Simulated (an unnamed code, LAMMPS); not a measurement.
# What went wrong? liquid mixture of dimethyl sulfoxide and formic acid at 300 K (235 atoms)

Program: the unnamed code. The cell: 47 C, 20 S, 34 O and 134 H.

Contents of input.yaml:

```yaml
crystal:
  lattice:
    - [14.08936, 0.0, 0.0]
    - [0.0, 14.08936, 0.0]
    - [0.0, 0.0, 14.08936]
  atoms:
    - { symbol: C, position: [0.01524, 0.91218, 0.44239] }
    - { symbol: S, position: [0.06865, 0.00699, 0.37134] }
    - { symbol: C, position: [0.95647, 0.0569, 0.32408] }
    - { symbol: O, position: [0.12004, 0.95768, 0.28832] }
    - { symbol: H, position: [0.97235, 0.94072, 0.49932] }
    - { symbol: H, position: [0.96485, 0.8751, 0.39542] }
    - { symbol: H, position: [0.07906, 0.87198, 0.46561] }
    - { symbol: H, position: [0.93222, 0.99834, 0.28046] }
    - { symbol: H, position: [0.91255, 0.05943, 0.38613] }
    - { symbol: H, position: [0.9677, 0.12038, 0.28706] }
    - { symbol: C, position: [0.62797, 0.57011, 0.07617] }
    - { symbol: S, position: [0.59661, 0.48269, 0.16118] }
    - { symbol: C, position: [0.6112, 0.56405, 0.26176] }
    - { symbol: O, position: [0.67355, 0.40988, 0.16515] }
    - { symbol: H, position: [0.62268, 0.54347, 0.00332] }
    - { symbol: H, position: [0.58492, 0.63402, 0.08047] }
    - { symbol: H, position: [0.70145, 0.59559, 0.08716] }
    - { symbol: H, position: [0.57122, 0.62217, 0.24873] }
    [... 211 atom lines left out ...]
    - { symbol: H, position: [0.0839, 0.98197, 0.71103] }
    - { symbol: O, position: [0.1342, 0.41174, 0.54751] }
    - { symbol: C, position: [0.11556, 0.32612, 0.50682] }
    - { symbol: O, position: [0.11538, 0.25152, 0.55081] }
    - { symbol: H, position: [0.13701, 0.40313, 0.6194] }
    - { symbol: H, position: [0.11044, 0.33383, 0.42962] }
kpoints:
  mp_grid: { grid: [1, 1, 1] }
hamiltonian:
  xc: pbe
  dispersion: d3bj
scf:
  occupations: { method: fixed }
  max_iter: 60
output:
  forces: true
basis:
  ecutwfc: "50 eV"
```

The run is started by

```
dft run input.yaml --threads 8 --pin off --max-ram 15872MiB --backend cpu --events-out ev --progress --plain --runs-dir out
```

Numbers of over 12 decimals in the logs are rounded to 6 here.

The log of the run:

```text
Warning: basis.ecutwfc = 50 eV is below the records' recommended 420 eV, and the density's cutoff is lower with it unless basis.ecutrho_ratio is high enough to keep the records' density cutoff: compare with a run at a higher cutoff
Engine: dft, x86_64-unknown-linux-gnu
Pseudopotentials: kind: paw
Pseudopotential: C, paw, valence charge 4, recommended cutoff 420 eV (normal), C.paw
Pseudopotential: S, paw, valence charge 6, recommended cutoff 420 eV (normal), S.paw
Pseudopotential: O, paw, valence charge 6, recommended cutoff 420 eV (normal), O.paw
Pseudopotential: H, paw, valence charge 1, recommended cutoff 420 eV (normal), H.paw
Functional definition: PBE
  parameter kappa = 0.804
  parameter beta = 0.066725
  exchange = pbe_x(kappa = kappa, mu = beta*pi^2/3)
  correlation = pbe_c(beta = beta)
Crystal: 235 atoms, lattice volume = 2796.880 Å³
Basis set: ecut = 50 eV, 2205 PW (Γ), exchange–correlation on 72×72×72 points (8 copies of the dense FFT grid, shifted against one another)
Bands: 558, of which v1, the nominal top of the filled ones, is band 323 counted from 1 (322 counted from 0)
Symmetry: 1 space group operations
Space group: P1 (ITA 1), of the structure as read, at distance tolerance 1.4e-4 Å
k-points: 1
Non-local potential: C, projectors of the file, l = 0: 2, l = 1: 2, l = 2: 1
Non-local potential: S, projectors of the file, l = 0: 2, l = 1: 2, l = 2: 2
Non-local potential: O, projectors of the file, l = 0: 2, l = 1: 2, l = 2: 1
Non-local potential: H, projectors of the file, l = 0: 2, l = 1: 1
PAW form: soft (Blöchl's): semilocal exchange-correlation on the pseudo side does not see the compensation charge
PAW one-centre angular grid: C, 110 points (default); XC on 64 Gauss nodes
PAW one-centre angular grid: S, 110 points (default); XC on 64 Gauss nodes
PAW one-centre angular grid: O, 110 points (default); XC on 64 Gauss nodes
PAW one-centre angular grid: H, 110 points (default); XC on 64 Gauss nodes
Initial density: superposition of atomic densities (neutral atoms: chi_scale 0, normalization atom), corrected by the library's trained network
Initial wavefunctions: pseudopotential atomic-orbital guess
Functional: x = pbe(κ = 0.804, μ = 0.219515), c = pbe(β = 0.066725)
SCF iter   1: F=—  HF=-48104.770732 eV  |F-HF|=—  |Δ(HF+E_count)|=         —  Δρ=3.82e-1  dr2=4.75e3  ethr=1.77e-3  ⟨swp⟩=1.0  Hψ=2205  notcnv=0
preconditioner: auto → Resta (q_TF=auto, 2.137 Å⁻¹)  ε∞=3.1  [insulator: Δε(μ)=0.036 eV  Ē_g=11.111 eV  n_scr=460 (ndim 8)  ℏωp=16.3 eV  f_vac=0.237  ε∞_Penn≈3.1  vacuum switching on, ρ_ref=9.0e-3 e/Å³]
SCF iter   2: F=—  HF=-46265.199791 eV  |F-HF|=—  |Δ(HF+E_count)|=    1.84e3  Δρ=2.10e-1  dr2=1.26e3  ethr=1.77e-3  ⟨swp⟩=4.0  Hψ=1300  notcnv=0  defer=231
SCF iter   3: F=—  HF=-45803.488881 eV  |F-HF|=—  |Δ(HF+E_count)|=    4.62e2  Δρ=7.79e-2  dr2=2.19e3  ethr=1.77e-3  ⟨swp⟩=5.0  Hψ=1334  notcnv=0  defer=231
SCF iter   4: F=—  HF=-45614.655064 eV  |F-HF|=—  |Δ(HF+E_count)|=    1.89e2  Δρ=2.41e-2  dr2=2.37e1  ethr=1.77e-3  ⟨swp⟩=5.0  Hψ=1146  notcnv=0  defer=233
SCF iter   5: F=—  HF=-45607.663709 eV  |F-HF|=—  |Δ(HF+E_count)|=    6.99e0  Δρ=9.57e-3  dr2=3.90e0  ethr=1.77e-3  ⟨swp⟩=3.0  Hψ=660  notcnv=0  defer=98
automatic band count: iteration 5 solves 423 bands in place of 558: the levels show a gap, and the empty bands left out lie too high to hold charge; the band table lists the bands solved (type scf.n_extra_bands for more)
SCF iter   6: F=—  HF=-45606.682262 eV  |F-HF|=—  |Δ(HF+E_count)|=   9.81e-1  Δρ=1.80e-3  dr2=2.51e-1  ethr=6.04e-4  ⟨swp⟩=4.0  Hψ=550  notcnv=0  defer=98
SCF iter   7: F=—  HF=-45606.622428 eV  |F-HF|=—  |Δ(HF+E_count)|=   5.98e-2  Δρ=3.93e-4  dr2=1.40e-2  ethr=3.88e-5  ⟨swp⟩=8.0  Hψ=667  notcnv=0  defer=98
SCF iter   8: F=—  HF=-45606.620936 eV  |F-HF|=—  |Δ(HF+E_count)|=   1.49e-3  Δρ=1.02e-4  dr2=3.19e-3  ethr=2.17e-6  ⟨swp⟩=3.0  Hψ=656  notcnv=0  defer=98
SCF iter   9: F=—  HF=-45606.620346 eV  |F-HF|=—  |Δ(HF+E_count)|=   5.90e-4  Δρ=4.78e-5  dr2=1.26e-3  ethr=4.93e-7  ⟨swp⟩=3.0  Hψ=651  notcnv=0  defer=98
SCF iter  10: F=—  HF=-45606.620086 eV  |F-HF|=—  |Δ(HF+E_count)|=   2.59e-4  Δρ=3.31e-5  dr2=6.39e-4  ethr=1.95e-7  ⟨swp⟩=2.0  Hψ=340  notcnv=0  defer=98
SCF iter  11: F=—  HF=-45607.334786 eV  |F-HF|=—  |Δ(HF+E_count)|=   7.15e-1  Δρ=1.37e-4  dr2=8.82e-4  ethr=9.89e-8  ⟨swp⟩=3.0  Hψ=1023  notcnv=0  defer=98
SCF iter  12: F=—  HF=-45607.334678 eV  |F-HF|=—  |Δ(HF+E_count)|=   1.08e-4  Δρ=1.22e-4  dr2=5.97e-4  ethr=9.89e-8  ⟨swp⟩=2.0  Hψ=441  notcnv=0  defer=98
SCF iter  13: F=—  HF=-45607.334654 eV  |F-HF|=—  |Δ(HF+E_count)|=   2.38e-5  Δρ=1.13e-4  dr2=5.15e-4  ethr=9.24e-8  ⟨swp⟩=1.0  Hψ=329  notcnv=0  defer=98
SCF iter  14: F=—  HF=-45607.334617 eV  |F-HF|=—  |Δ(HF+E_count)|=   3.73e-5  Δρ=9.99e-5  dr2=4.01e-4  ethr=7.98e-8  ⟨swp⟩=1.0  Hψ=329  notcnv=0  defer=98
SCF iter  15: F=—  HF=-45607.334582 eV  |F-HF|=—  |Δ(HF+E_count)|=   3.47e-5  Δρ=8.54e-5  dr2=2.92e-4  ethr=6.21e-8  ⟨swp⟩=1.0  Hψ=329  notcnv=0  defer=98
SCF iter  16: F=—  HF=-45607.334510 eV  |F-HF|=—  |Δ(HF+E_count)|=   7.16e-5  Δρ=3.42e-5  dr2=4.28e-5  ethr=4.51e-8  ⟨swp⟩=2.0  Hψ=564  notcnv=0  defer=98
SCF iter  17: F=-45607.334498 eV  HF=-45607.334498 eV  |F-HF|=1.18e-7  |Δ(HF+E_count)|=   1.25e-5  Δρ=1.70e-6  dr2=1.86e-7  ethr=1.55e-10  ⟨swp⟩=3.0  Hψ=1635  notcnv=0
SCF 1 converged in 17 iterations: F = -45607.334498 eV  dr2 = 1.86e-7
[...]
SCF converged after 17 iterations
Free energy (F): -45607.334498 eV
Harris-Foulkes:  -45607.334498 eV  (|F-HF|=1.18e-7)
Internal energy: -45607.334498 eV  (E = F + TS)
E sigma→0 (E₀):  -45607.334498 eV
Fermi energy:    2.821176 eV
--- Per-component energies (eV) ---
  E_band       = -6035.158499
  E_kinetic    = 11172.079590
  E_local      = -27476.664549  (includes V_loc(G=0)·N_el)
  E_nonlocal   = 1849.418729
  E_hartree    = 8707.303464
  E_xc         = -7445.933043
  E_vxc        = -8722.492119  (∫ρ·V_xc dr)
  E_paw        = -20841.983820  (= ΣΔE_a)
  E_vpaw       = -247.433452  (= ΣTr[D̂ρ^β])
  E_aug_tail   = -24.669159  (compensation charges beyond the density's cutoff)
  E_ewald      = -11534.115043
  E_disp       = -12.770667  (pairwise vdW)
  E_smearing   = -0.000000  (= −TS)
  E_closure    = -0.000000  (closes the sum)
  Σ components = -45607.334498   (vs F -45607.334498, Δ=0.00e0)
--- Forces (eV/Å), atoms counted from 1 ---
  atom   1  C      5.02279800     3.99086915    -5.51326974
  atom   2  S    -18.43197240    25.89745467    37.14063758
  atom   3  C      8.48119203    -4.87879424     3.58060397
  atom   4  O     21.86299994   -23.30714695   -36.73581342
  atom   5  H     -8.46367265     6.39389762    12.11550080
  atom   6  H     -8.46722303    -6.87097497    -9.07594234
  atom   7  H     10.88320698    -6.62846309     3.60492221
  atom   8  H     -4.66413209   -12.47204461    -9.13740949
  atom   9  H     -9.64895111     0.83881725    14.03027826
  atom  10  H      3.29548703    16.23534498    -9.15108056
  atom  11  C     -0.90471417    -6.02190536     5.73951160
  atom  12  S    -49.53489436    35.13031484    -0.38901772
  atom  13  C      4.33781070   -14.84352481    -3.40145011
  atom  14  O     45.18872575   -40.98508396     2.27353216
[...]
atom 234  H      1.11897076    -5.05431135    35.28692197
  atom 235  H     -1.34990340     2.62096541   -16.92322484
  max |Σ_I F_I| component: 1.36e-1 eV/Å
```

Elapsed: 6.9 s, on 8 threads of Intel Xeon Platinum 8488C (Sapphire Rapids), shared host; peak memory 0.94 GiB; 40 s of CPU time.

Reading the cycles: dr2 is the Hartree energy of the density residual (eV), the measure of convergence; HF is the Harris–Foulkes estimate of the energy, which meets the free energy F at convergence.

Against a sound run (Kohn-Sham DFT, PBE+D3(BJ), PAW (set soft_2), plane waves):

- r.m.s. difference of force components: 21670 meV/Å
- longest difference of force vectors: 119800 meV/Å
- force difference over r.m.s. force: 2723 %

Q: Name the fault and the fix.

A cutoff far too low: basis.ecutwfc = "50 eV".

The fix is to take out basis.ecutwfc.

The run converged all the same, so the exit status doesn't show the fault.

[Logs are printed without paths, hosts, clocks, repeated set-up lines and the standing remarks that a program may print on its own settings, such as how far it seeks lower states.]

[Hosts, paths, dates, database ids (printed as entryN), source tags and the programs' standing remarks are cut or masked in the printed files.]
